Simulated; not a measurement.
## Stack of 2H-MoS2 under 2H-WS2, upper layer turned by 180° in a perpendicular field

Wanted: the out-of-plane response of the stack of 2H-MoS2 under 2H-WS2, upper layer turned by 180°. A positive field points along +c.

Method: plane-wave DFT, PBE-D3(BJ), built-in PAW.

## Step 1: The structure

The cell holds 6 atoms: 4 S, 1 Mo and 1 W. Its edges and angles: a = 3.180 Å, b = 3.180 Å, c = 50.438 Å, α = 90.0°, β = 90.0°, γ = 120.0°. Regions: layer 1: 2H-MoS2, 3 atoms (2 S and 1 Mo); layer 2: 2H-WS2, 3 atoms (2 S and 1 W). Vacuum lies along c.

## Step 2: Relaxing the slab

The starting cell is a guess, so the in-plane lattice and the atoms are relaxed first, with the slab cut off from its images along the normal.

Contents of input.yaml:

```yaml
crystal:
  lattice:
    - [3.18, 0.0, 0.0]
    - [-1.59, 2.753960784, 0.0]
    - [0.0, 0.0, 50.4382179688]
  atoms:
    - { symbol: S, position: [0.3333333333, 0.6666666667, 0.4034638974] }
    - { symbol: Mo, position: [0.0, 0.0, 0.4358064133] }
    - { symbol: S, position: [0.3333333333, 0.6666666667, 0.4681489293] }
    - { symbol: S, position: [0.0, 0.0, 0.5276276365] }
    - { symbol: W, position: [0.3333333333, 0.6666666667, 0.5620818696] }
    - { symbol: S, position: [0.0, 0.0, 0.5965361026] }
  periodic: [true, true, false]
kpoints:
  mp_grid: { grid: [12, 12, 1] }
hamiltonian:
  xc: pbe
  dispersion: d3bj
scf:
  occupations: { method: fermi_dirac, width: 0.05 }
  convergence: { dr2_threshold: 1.0e-09 }
relax:
  f_tol: 0.004
  max_steps: 90
  cell: {}
output:
  write_potential: true
  write_density: true
  volumetric_format: npy
```

On the command line:

```bash
> dft run input.yaml --threads 2 --pin off --max-ram 4096MiB --backend cpu --events-out ev --progress --plain --runs-dir out
```

Numbers of over 12 decimals in the logs are rounded to 6 here.

The log of the run:

```text
Warning: relax.cell: scf.convergence.dr2_threshold = 1e-9 eV is looser than the 1.54005194372e-10 eV advised for a relaxation that steers and ends on the stress (1e-10 eV for each atom of the cell: 6, times the square of relax.cell.stress_2d_tol = 0.05 N/m over 19.7 Å (the atoms' height at the walk's start and 5 Å past either face), 2.533e-2 GPa, over a crystal's default 0.05). What an SCF threshold leaves in a stress goes as its square root, and in the free energy as the threshold itself, and one threshold admits the most on a small cell: [figures from the program's tests cut] Set scf.convergence.dr2_threshold to 1.54005194372e-10 eV or tighter. [rest of the remark cut]
Engine: dft, x86_64-unknown-linux-gnu
Pseudopotentials: kind: paw
Pseudopotential: S, paw, valence charge 6, recommended cutoff 420 eV (normal), S.paw
Pseudopotential: Mo, paw, valence charge 14, recommended cutoff 420 eV (normal), Mo.paw
Pseudopotential: W, paw, valence charge 14, recommended cutoff 420 eV (normal), W.paw
Functional definition: PBE
  parameter kappa = 0.804
  parameter beta = 0.066725
  exchange = pbe_x(kappa = kappa, mu = beta*pi^2/3)
  correlation = pbe_c(beta = beta)
Crystal: 6 atoms, lattice volume = 441.718 Å³
Basis set: ecut = 420 eV, 8677 PW (Γ), exchange–correlation on 48×48×720 points (8 copies of the dense FFT grid, shifted against one another)
Bands: 32, of which v1, the nominal top of the filled ones, is band 26 counted from 1 (25 counted from 0)
Symmetry: 6 space group operations
Space group: P3m1 (ITA 156), of the structure as read, at distance tolerance 7.6e-5 Å
k-points: 19 of 144 (time reversal used)
Non-local potential: S, projectors of the file, l = 0: 2, l = 1: 2, l = 2: 2
Non-local potential: Mo, projectors of the file, l = 0: 3, l = 1: 2, l = 2: 2, l = 3: 1
Non-local potential: W, projectors of the file, l = 0: 3, l = 1: 2, l = 2: 2, l = 3: 1
PAW form: soft (Blöchl's): semilocal exchange-correlation on the pseudo side does not see the compensation charge
PAW one-centre angular grid: S, 110 points (default); XC on 64 Gauss nodes
PAW one-centre angular grid: Mo, 590 points (default); XC on 64 Gauss nodes
PAW one-centre angular grid: W, 590 points (default); XC on 64 Gauss nodes
Initial density: superposition of atomic densities (neutral atoms: chi_scale 0, normalization atom), corrected by the library's trained network
Initial wavefunctions: pseudopotential atomic-orbital guess
Functional: x = pbe(κ = 0.804, μ = 0.219515), c = pbe(β = 0.066725)
SCF iter   1: F=—  HF=-18955.787136 eV  |F-HF|=—  |Δ(HF+E_count)|=         —  Δρ=2.82e-3  dr2=1.09e-1  ethr=1.77e-3  ⟨swp⟩=15.2  Hψ=4638  notcnv=0
preconditioner: auto → Resta (q_TF=auto, 1.910 Å⁻¹)  ε∞=3.0  [insulator: Δε(μ)=1.252 eV  Ē_g=7.575 eV  σ=0.050 eV  W_gap=1.00  n_scr=30 (ndim 8)  ℏωp=10.6 eV  f_vac=0.732  D(μ)=0.00/eV (n_scr^D=0)  ε∞_Penn≈3.0  vacuum switching on, ρ_ref=4.2e-3 e/Å³]
SCF iter   2: F=—  HF=-18955.805499 eV  |F-HF|=—  |Δ(HF+E_count)|=   1.84e-2  Δρ=2.55e-3  dr2=2.00e-1  ethr=2.10e-4  ⟨swp⟩=4.3  Hψ=1483  notcnv=0  defer=14
SCF iter   3: F=—  HF=-18955.790107 eV  |F-HF|=—  |Δ(HF+E_count)|=   1.54e-2  Δρ=1.38e-3  dr2=3.60e-3  ethr=2.10e-4  ⟨swp⟩=3.2  Hψ=972  notcnv=0  defer=14
SCF iter   4: F=—  HF=-18955.795143 eV  |F-HF|=—  |Δ(HF+E_count)|=   5.04e-3  Δρ=5.47e-4  dr2=5.25e-3  ethr=6.93e-6  ⟨swp⟩=3.4  Hψ=1521  notcnv=0  defer=14
SCF iter   5: F=—  HF=-18955.794638 eV  |F-HF|=—  |Δ(HF+E_count)|=   5.05e-4  Δρ=1.47e-4  dr2=3.27e-4  ethr=6.93e-6  ⟨swp⟩=2.8  Hψ=966  notcnv=0  defer=12
SCF iter   6: F=—  HF=-18955.794640 eV  |F-HF|=—  |Δ(HF+E_count)|=   1.99e-6  Δρ=7.55e-5  dr2=1.38e-4  ethr=6.28e-7  ⟨swp⟩=3.6  Hψ=1315  notcnv=0  defer=12
SCF iter   7: F=—  HF=-18955.794630 eV  |F-HF|=—  |Δ(HF+E_count)|=   1.05e-5  Δρ=3.48e-5  dr2=2.41e-5  ethr=2.65e-7  ⟨swp⟩=2.5  Hψ=896  notcnv=0  defer=11
SCF iter   8: F=—  HF=-18955.794647 eV  |F-HF|=—  |Δ(HF+E_count)|=   1.73e-5  Δρ=1.71e-5  dr2=4.69e-6  ethr=4.64e-8  ⟨swp⟩=2.6  Hψ=899  notcnv=0  defer=10
SCF iter   9: F=—  HF=-18955.794517 eV  |F-HF|=—  |Δ(HF+E_count)|=   1.30e-4  Δρ=1.08e-5  dr2=1.52e-6  ethr=9.03e-9  ⟨swp⟩=3.3  Hψ=1149  notcnv=0  defer=10
SCF iter  10: F=—  HF=-18955.794517 eV  |F-HF|=—  |Δ(HF+E_count)|=   4.09e-8  Δρ=2.86e-6  dr2=1.08e-7  ethr=2.92e-9  ⟨swp⟩=2.8  Hψ=963  notcnv=0  defer=10
SCF iter  11: F=—  HF=-18955.794517 eV  |F-HF|=—  |Δ(HF+E_count)|=   1.06e-8  Δρ=1.44e-6  dr2=4.25e-8  ethr=2.08e-10  ⟨swp⟩=3.2  Hψ=1249  notcnv=0  defer=10
SCF iter  12: F=—  HF=-18955.794517 eV  |F-HF|=—  |Δ(HF+E_count)|=  8.29e-10  Δρ=7.01e-7  dr2=1.36e-8  ethr=8.18e-11  ⟨swp⟩=2.7  Hψ=922  notcnv=0  defer=10
SCF iter  13: F=-18955.794517 eV  HF=-18955.794517 eV  |F-HF|=2.91e-10  |Δ(HF+E_count)|=  6.55e-10  Δρ=1.67e-7  dr2=3.22e-10  ethr=1.92e-12  ⟨swp⟩=11.8  Hψ=5839  notcnv=0
SCF 1 converged in 13 iterations: F = -18955.794517 eV  dr2 = 3.22e-10
  greatest PAW one-centre occupation: 1.000 electrons in one spin orbital (limit 2), on the W atom at site 4 (counted from 0), in its partial waves of l = 0
relax step   1: F+E_penalty+E_count = -18955.79451716 eV  Δ(F+E_penalty+E_count) = +0.000e0 eV  max|allowed force component| = 2.684e0 eV/Å  Δτ_max = 0.0000 Å  P = -10.292 N/m  Ω = 441.718 Å³  fix = [c, alpha, beta]  reactions: c -0.000 N/m  (13 SCF iters, accepted)
Crystal: 6 atoms, lattice volume = 438.066 Å³
Basis set: ecut = 420 eV, 8485 PW (Γ), exchange–correlation on 48×48×720 points (8 copies of the dense FFT grid, shifted against one another)
Initial density: handed on by an earlier stage of this run
Initial wavefunctions: those handed on with the density
iter 1 solved again at ethr=4.71e-4 eV; its pass at ethr=3.10e-3 eV (dr2=2.45e-1 eV) is discarded
SCF iter   1: F=—  HF=-18956.420424 eV  |F-HF|=—  |Δ(HF+E_count)|=         —  Δρ=6.25e-3  dr2=2.86e-1  ethr=4.71e-4  ⟨swp⟩=2.0  Hψ=5113  notcnv=0
eigensolver tolerance schedule calibrated: the retry pair's looser diagonalisation under-reported the residual by θ = 0.15 (0.18/decade); ethr = c·dr2/N_el runs at the constant in force after the calibration composes with the one it found (an armed cap, an earlier calibration), c = 3.2e-2
preconditioner: auto → Resta (q_TF=auto, 1.913 Å⁻¹)  ε∞=2.7  [insulator: Δε(μ)=1.240 eV  Ē_g=8.056 eV  σ=0.050 eV  W_gap=1.00  n_scr=30 (ndim 8)  ℏωp=10.6 eV  f_vac=0.739  D(μ)=0.00/eV (n_scr^D=0)  ε∞_Penn≈2.7  vacuum switching on, ρ_ref=4.7e-3 e/Å³]
SCF iter   2: F=—  HF=-18956.384485 eV  |F-HF|=—  |Δ(HF+E_count)|=   3.59e-2  Δρ=3.48e-3  dr2=1.09e-1  ethr=1.74e-4  ⟨swp⟩=4.2  Hψ=1523  notcnv=0  defer=1
[...]
SCF iter   5: F=—  HF=-18956.400342 eV  |F-HF|=—  |Δ(HF+E_count)|=   3.18e-4  Δρ=4.58e-4  dr2=2.38e-3  ethr=7.97e-6  ⟨swp⟩=4.0  Hψ=1453  notcnv=0  defer=8
SCF iter   6: F=—  HF=-18956.400241 eV  |F-HF|=—  |Δ(HF+E_count)|=   1.01e-4  Δρ=1.84e-4  dr2=4.21e-4  ethr=4.57e-6  ⟨swp⟩=2.6  Hψ=1051  notcnv=0  defer=8
SCF iter   7: F=—  HF=-18956.400199 eV  |F-HF|=—  |Δ(HF+E_count)|=   4.16e-5  Δρ=9.30e-5  dr2=3.65e-5  ethr=8.09e-7  ⟨swp⟩=3.2  Hψ=1193  notcnv=0  defer=8
SCF iter   8: F=—  HF=-18956.400227 eV  |F-HF|=—  |Δ(HF+E_count)|=   2.78e-5  Δρ=7.08e-5  dr2=4.45e-5  ethr=7.01e-8  ⟨swp⟩=3.5  Hψ=1519  notcnv=0  defer=8
SCF iter   9: F=—  HF=-18956.400225 eV  |F-HF|=—  |Δ(HF+E_count)|=   2.08e-6  Δρ=4.16e-5  dr2=1.05e-5  ethr=7.01e-8  ⟨swp⟩=2.4  Hψ=849  notcnv=0  defer=8
SCF iter  10: F=—  HF=-18956.400222 eV  |F-HF|=—  |Δ(HF+E_count)|=   2.87e-6  Δρ=5.57e-6  dr2=1.29e-7  ethr=2.02e-8  ⟨swp⟩=2.8  Hψ=1151  notcnv=0  defer=8
SCF iter  11: F=—  HF=-18956.400088 eV  |F-HF|=—  |Δ(HF+E_count)|=   1.34e-4  Δρ=1.57e-6  dr2=1.13e-8  ethr=2.47e-10  ⟨swp⟩=4.3  Hψ=1666  notcnv=0  defer=7
SCF iter  12: F=—  HF=-18956.400088 eV  |F-HF|=—  |Δ(HF+E_count)|=   1.29e-8  Δρ=5.61e-7  dr2=5.56e-9  ethr=2.18e-11  ⟨swp⟩=3.1  Hψ=1327  notcnv=0  defer=7
SCF iter  13: F=—  HF=-18956.400088 eV  |F-HF|=—  |Δ(HF+E_count)|=  9.60e-10  Δρ=3.03e-7  dr2=4.29e-9  ethr=1.07e-11  ⟨swp⟩=3.3  Hψ=1234  notcnv=0  defer=7
SCF iter  14: F=-18956.400088 eV  HF=-18956.400088 eV  |F-HF|=2.15e-10  |Δ(HF+E_count)|=  6.18e-11  Δρ=9.87e-8  dr2=3.05e-10  ethr=1.92e-12  ⟨swp⟩=11.5  Hψ=5435  notcnv=0
SCF 3 converged in 14 iterations: F = -18956.400088 eV  dr2 = 3.05e-10
relax step   3: F+E_penalty+E_count = -18956.40008835 eV  Δ(F+E_penalty+E_count) = -3.617e-2 eV  max|allowed force component| = 1.320e-1 eV/Å  Δτ_max = 0.1926 Å  P = +0.208 N/m  Ω = 433.204 Å³  energy of the carried Pulay correction = +2.657e-4 eV  fix = [c, alpha, beta]  reactions: c +0.000 N/m  (14 SCF iters, accepted)
[...]
relax step   4: F+E_penalty+E_count = -18956.40166886 eV  Δ(F+E_penalty+E_count) = -1.581e-3 eV  max|allowed force component| = 7.455e-3 eV/Å  Δτ_max = 0.0127 Å  P = -0.004 N/m  Ω = 434.667 Å³  energy of the carried Pulay correction = +2.197e-4 eV  fix = [c, alpha, beta]  reactions: c -0.000 N/m  (10 SCF iters, accepted)
[...]
relax step   5: F+E_penalty+E_count = -18956.40167174 eV  Δ(F+E_penalty+E_count) = -2.879e-6 eV  max|allowed force component| = 8.186e-3 eV/Å  Δτ_max = 0.0091 Å  P = -0.013 N/m  Ω = 434.602 Å³  energy of the carried Pulay correction = +2.217e-4 eV  fix = [c, alpha, beta]  reactions: c -0.000 N/m  (10 SCF iters, accepted)
[...]
relax step   6: F+E_penalty+E_count = -18956.40169320 eV  Δ(F+E_penalty+E_count) = -2.146e-5 eV  max|allowed force component| = 7.963e-4 eV/Å  Δτ_max = 0.0040 Å  P = +0.001 N/m  Ω = 434.613 Å³  energy of the carried Pulay correction = +2.214e-4 eV  fix = [c, alpha, beta]  reactions: c +0.000 N/m  (10 SCF iters, accepted)
Initial wavefunctions: pseudopotential atomic-orbital guess (no wavefunctions were taken with the density)
iter 1 solved again at ethr=9.66e-8 eV; its pass at ethr=3.10e-3 eV (dr2=5.02e-5 eV) is discarded
SCF iter   1: F=—  HF=-18956.401542 eV  |F-HF|=—  |Δ(HF+E_count)|=         —  Δρ=1.22e-5  dr2=9.60e-8  ethr=9.66e-8  ⟨swp⟩=7.2  Hψ=8343  notcnv=0
SCF iter   2: F=—  HF=-18956.401452 eV  |F-HF|=—  |Δ(HF+E_count)|=   8.95e-5  Δρ=6.13e-6  dr2=2.63e-8  ethr=1.85e-10  ⟨swp⟩=5.1  Hψ=2082  notcnv=0
SCF iter   3: F=—  HF=-18956.401452 eV  |F-HF|=—  |Δ(HF+E_count)|=   1.82e-8  Δρ=1.56e-6  dr2=4.89e-8  ethr=5.06e-11  ⟨swp⟩=3.1  Hψ=1334  notcnv=0
SCF iter   4: F=—  HF=-18956.401452 eV  |F-HF|=—  |Δ(HF+E_count)|=   3.96e-9  Δρ=4.98e-7  dr2=2.21e-9  ethr=5.06e-11  ⟨swp⟩=2.2  Hψ=888  notcnv=0
SCF iter   5: F=-18956.401452 eV  HF=-18956.401452 eV  |F-HF|=1.86e-10  |Δ(HF+E_count)|=  3.02e-10  Δρ=2.49e-7  dr2=1.93e-10  ethr=1.92e-12  ⟨swp⟩=17.4  Hψ=6226  notcnv=0
SCF 7 converged in 5 iterations: F = -18956.401452 eV  dr2 = 1.93e-10
relax step   7: F+E_penalty+E_count = -18956.40145238 eV  Δ(F+E_penalty+E_count) = +2.408e-4 eV  max|allowed force component| = 8.002e-4 eV/Å  Δτ_max = 0.0000 Å  P = +0.004 N/m  Ω = 434.613 Å³  fix = [c, alpha, beta]  reactions: c +0.000 N/m  stress off target by 4.33e-3 N/m on what of the cell is left free  SCF on the basis re-selected at this cell (its energy is not comparable with the rows above)  (5 SCF iters)
basis re-selected at this cell: Δ(F+E_penalty+E_count) = +2.408e-4 eV, ΔP = +0.003 N/m vs the last step (what re-selecting the basis moved, of the pressure what is left beyond the Pulay correction that the steps carried, after the strain that the cell walked since its last selection, with what the two solves' SCF thresholds leave and, on support functions, any second-order correction that the steps lacked; it is no m [...]
SCF converged after 5 iterations
Free energy (F): -18956.401452 eV
Harris-Foulkes:  -18956.401452 eV  (|F-HF|=1.86e-10)
Internal energy: -18956.401452 eV  (E = F + TS)
E sigma→0 (E₀):  -18956.401452 eV
Entropy (-TS):   -0.000000 eV (-0.000 meV/atom)
Fermi energy:    -4.774379 eV
--- Per-component energies (eV) ---
  E_band       = -1198.662131
  E_kinetic    = 1323.490252
  E_local      = -254802.006308  (includes V_loc(G=0)·N_el)
  E_nonlocal   = 256.551382
  E_hartree    = 126566.236231
  E_xc         = -841.133493
  E_vxc        = -820.666299  (∫ρ·V_xc dr)
  E_paw        = -14164.717268  (= ΣΔE_a)
  E_vpaw       = -288.501903  (= ΣTr[D̂ρ^β])
  E_aug_tail   = -0.000022  (compensation charges beyond the density's cutoff)
  E_ewald      = 122707.411507
  E_disp       = -2.233734  (pairwise vdW)
  E_smearing   = -0.000000  (= −TS)
  E_closure    = -0.000000  (closes the sum)
  Σ components = -18956.401452   (vs F -18956.401452, Δ=0.00e0)
--- Forces (eV/Å), atoms counted from 1 ---
  atom   1  S      0.00000000    -0.00000000    -0.00040709
  atom   2  Mo     0.00000000    -0.00000000     0.00080020
  atom   3  S     -0.00000000    -0.00000000     0.00039110
  atom   4  S      0.00000000     0.00000000    -0.00009289
  atom   5  W      0.00000000    -0.00000000    -0.00046536
  atom   6  S      0.00000000     0.00000000    -0.00022600
  max |Σ_I F_I| component: 2.99e-8 eV/Å
--- 2D stress c σ (N/m, compression-positive) ---
        0.004325       0.000000       0.000000
        0.000000       0.004325      -0.000000
        0.000000      -0.000000       0.000000
  P = ½ c Tr σ = 0.0043 N/m
--- Band table (eV; the first three rows and the last of 19) ---
  k-point 0: bands = [... 22 lower, -7.2678, -7.2500, -6.1090, -5.3417, -3.0797, -3.0797, -2.8595, -2.8595, ... 2 higher]
  k-point 1: bands = [... 22 lower, -7.2180, -6.8693, -6.1260, -5.5010, -3.2035, -3.0941, -2.9832, -2.8964, ... 2 higher]
  k-point 2: bands = [... 22 lower, -7.2578, -6.8298, -6.2763, -6.0014, -3.5895, -3.3250, -3.2537, -3.1175, ... 2 higher]
  k-point 18: bands = [... 22 lower, -8.0841, -8.0708, -5.9300, -5.7030, -4.1331, -3.7656, -3.0552, -2.3240, ... 2 higher]
  the weakly bound empty levels are not read free of the cell's end (no_gap_told)
--- Relaxed structure (6 steps of the walk, 6 accepted, 1 SCFs on fresh bases) ---
  F+E_penalty+E_count = -18956.40145238 eV   max|allowed force component| = 8.002e-4 eV/Å   (the final SCF, on the basis selected at the relaxed cell)
  cell:  # Å, volume = 434.6129 Å³
    - [3.154323, -9.502505652431155e-19, 0]
    - [-1.577161, 2.731724, 0]
    - [0, 0, 50.4382179688]
  atoms:
    - { symbol: S, position: [0.333333, 0.666667, 0.407684] }
    - { symbol: Mo, position: [8.625199523015085e-18, -2.775557561562891e-17, 0.438745] }
    - { symbol: S, position: [0.333333, 0.666667, 0.469773] }
    - { symbol: S, position: [8.069468668388048e-19, -2.7755575615628914e-17, 0.527903] }
    - { symbol: W, position: [0.333333, 0.666667, 0.559143] }
    - { symbol: S, position: [-1.7958075534944214e-17, -2.775557561562892e-17, 0.590417] }
```

Run time: 3.5 min. Hardware: 2 threads of AMD EPYC (Zen 3), shared host; peak memory 0.76 GiB.

Step by step:

| step | energy less that of the first step (eV) | largest force component (eV/Å) | volume (Å³) |
| --- | --- | --- | --- |
| 1 | 0.0000 | 2.6843 | 441.72 |
| 2 | -0.5694 | 0.6142 | 438.07 |
| 3 | -0.6056 | 0.1320 | 433.20 |
| 4 | -0.6072 | 0.0075 | 434.67 |
| 5 | -0.6072 | 0.0082 | 434.60 |
| 6 | -0.6072 | 0.0008 | 434.61 |
| 7* | -0.6069 | 0.0008 | 434.61 |

Relaxation steps marked * repeat the geometry before them on a plane-wave basis chosen anew for their cell, so energy and pressure can jump there.

Forces are held to the 6 operations that the run works with; a distortion that breaks them can't arise in this run.

| cell as run | before | after | change |
| --- | --- | --- | --- |
| a (Å) | 3.180 | 3.154 | -0.8 % |
| b (Å) | 3.180 | 3.154 | -0.8 % |

The atoms that moved most (Å, along periodic axes as changes of fractional coordinates times the final cell, across vacuum about the mean position):

```
atom     dx     dy      dz  length
  S6  0.000  0.000  -0.309   0.309
  S1  0.000  0.000   0.213   0.213
 Mo2  0.000  0.000   0.148   0.148
  W5  0.000  0.000  -0.148   0.148
  S3  0.000  0.000   0.082   0.082
  S4  0.000  0.000   0.014   0.014
```

Final coordinates:

```xyz
6
Lattice="3.1543 0.0000 0.0000 -1.5772 2.7317 0.0000 0.0000 0.0000 50.4382" Properties=species:S:1:pos:R:3
S     0.0000    1.8211   20.5628
Mo    0.0000    0.0000   22.1295
S     0.0000    1.8211   23.6945
S     0.0000    0.0000   26.6265
W     0.0000    1.8211   28.2022
S     0.0000    0.0000   29.7796
```

The lattice constant a goes from 3.180 to 3.154 Å.

(Part 1 of 3 ends here.)

[Logs are printed without paths, hosts, clocks, repeated set-up lines and the standing remarks that a program may print on its own settings, such as how far it seeks lower states.]

[Hosts, paths, dates, database ids (printed as entryN), source tags and the programs' standing remarks are cut or masked in the printed files.]

[Maps of the electrostatic potential energy from the program leave out the sawtooth potential of an applied field or a dipole correction, so their vacuum need not be flat; planar profiles and work functions include it.]
